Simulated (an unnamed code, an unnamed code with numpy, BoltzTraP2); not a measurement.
# Ba2TeSe (invented, CuAu-ordered zincblende type): electron mobility, acoustic against temperature, fitted and tested on a withheld row

System: Ba2TeSe (invented, CuAu-ordered zincblende type), 1 Se, 1 Te and 2 Ba in the cell, space group P-4m2. Cell as run: a = 5.352, b = 5.352, c = 7.561 Å, angles 90.0, 90.0, 90.0°, 4 atoms. From the study “Ba2TeSe (invented, CuAu-ordered zincblende type): polar coupling, polarons and model mobilities”.

Method: DFT PBE, scalar-relativistic, plane waves, PAW (unnamed code). Settings shared by all rows: cutoff 420 eV. The relaxation-time mobilities include in-scattering, computed again from the inputs after a first pass without it. The continuum model cannot tell whether a carrier traps itself on a few atoms, as holes do in many halides and oxides. Two models stand side by side: the polaron model dresses the carrier and counts polar modes alone, while the relaxation-time model keeps the bare mass and adds acoustic and impurity scattering, so their mobilities need not agree. Hellwarth's formula also reads low where kT is well under the phonon energy, by about 3kT/2ħω. These are closed-form models on parabolic, isotropic bands, good for trends.

Models at n = N_ionised = 1e16 cm^-3; no intervalley or optical deformation scattering.

Results; the value marked ? is withheld:

```tsv
temperature (K)	electron mobility, acoustic (cm²/Vs)
100	42900
150	23300
200	15200
300	8260
400	5360
500	3840
700	?
```

Q: Fit the rows given and predict the electron mobility, acoustic at temperature = 700 K.

**Law.** Phonon-limited mobilities often follow a power of the temperature over a limited range, a straight line of ln μ against ln T. Only rows from 200 K up are used. In symbols, ln μ = c0 + c1 ln T, with electron mobility, acoustic in cm²/Vs.

**Fit.** Least squares on 4 rows: the means are 5.80205 for ln T and 8.87205 for ln μ; the sums about the means are Sxx = 0.469506 and Sxy = -0.705188. So c1 = Sxy/Sxx = -1.502 and c0 = 8.87205 − c1 × 5.80205 = 17.587.

```tsv
temperature (K)	ln T	ln μ	computed	fit	computed − fit
200	5.2983	9.6291	15200	15198.5	1.5
300	5.7038	9.0192	8260	8265.9	-5.9
400	5.9915	8.5867	5360	5365.6	-5.6
500	6.2146	8.2532	3840	3837.9	2.1
```

The exponent is c1 = -1.5, so μ goes as T^-1.5 over this range. This recovers the T^(−3/2) law that the deformation-potential formula has built in.

**Prediction.** At temperature = 700 K, ln T = 6.5511, the fit gives ln μ = 7.7472, so the law predicts 2315.2 cm²/Vs. The computed value is 2320 cm²/Vs, 4.8 above the prediction. The row lies beyond the fitted rows, so this is an extrapolation.

Wall times in the study that this comes from, which may hold more runs than are used here (Ba2TeSe, 4 atoms), all on 2 threads of Intel Xeon Platinum 8488C (Sapphire Rapids), shared host:

| program | run | level | k-mesh | cutoff | dense mesh | runs | wall time |
| --- | --- | --- | --- | --- | --- | --- | --- |
| unnamed code | SCF | PBE | 4×4×4 | 420 eV | – | 2 | 3.7 to 8.6 s each |
| unnamed code | cell relaxation | PBE | 4×4×4 | 420 eV | – | 1 | 23 s |
| unnamed code | cell relaxation | PBE | 6×6×4 | 420 eV | – | 2 | 15 to 40 s each |
| unnamed code | SCF | PBE | 6×6×4 | 420 eV | – | 1 | 16 s |
| unnamed code | SCF, dense-mesh levels and bands, from a saved state | PBE | 6×6×4 | 420 eV | 12×12×8 | 1 | 42 s |
| unnamed code | SCF and states at listed k-points, from a saved state | PBE | 6×6×4 | 420 eV | – | 1 | 59 s |
| BoltzTraP2 | BoltzTraP2 interpolation and integration | PBE | – | – | 12×12×8 | 1 | 5.4 s |
| unnamed code | relaxation of atoms and states at listed k-points | PBE | 4×4×4 | 420 eV | – | 6 | 16 to 22 s each |
| unnamed code | DFPT phonons | PBE | 6×6×4 | 420 eV | – | 1 | 4.2 min |
| unnamed code | SCF | PBE, spin-orbit | 6×6×4 | 420 eV | – | 1 | 65 s |
| unnamed code | SCF, dense-mesh levels and bands, from a saved state | PBE, spin-orbit | 6×6×4 | 420 eV | 10×10×8 | 1 | 4.2 min |
| unnamed code | SCF and states at listed k-points, from a saved state | PBE, spin-orbit | 6×6×4 | 420 eV | – | 1 | 5.5 min |
| BoltzTraP2 | BoltzTraP2 interpolation and integration | PBE, spin-orbit | – | – | 10×10×8 | 1 | 3.4 s |

[Launcher and loader lines and one remark on files are left out of these logs.]

[Logs are printed without paths, hosts, clocks, repeated set-up lines and the standing remarks that a program may print on its own settings, such as how far it seeks lower states.]

[Hosts, paths, dates, database ids (printed as entryN), source tags and the programs' standing remarks are cut or masked in the printed files.]
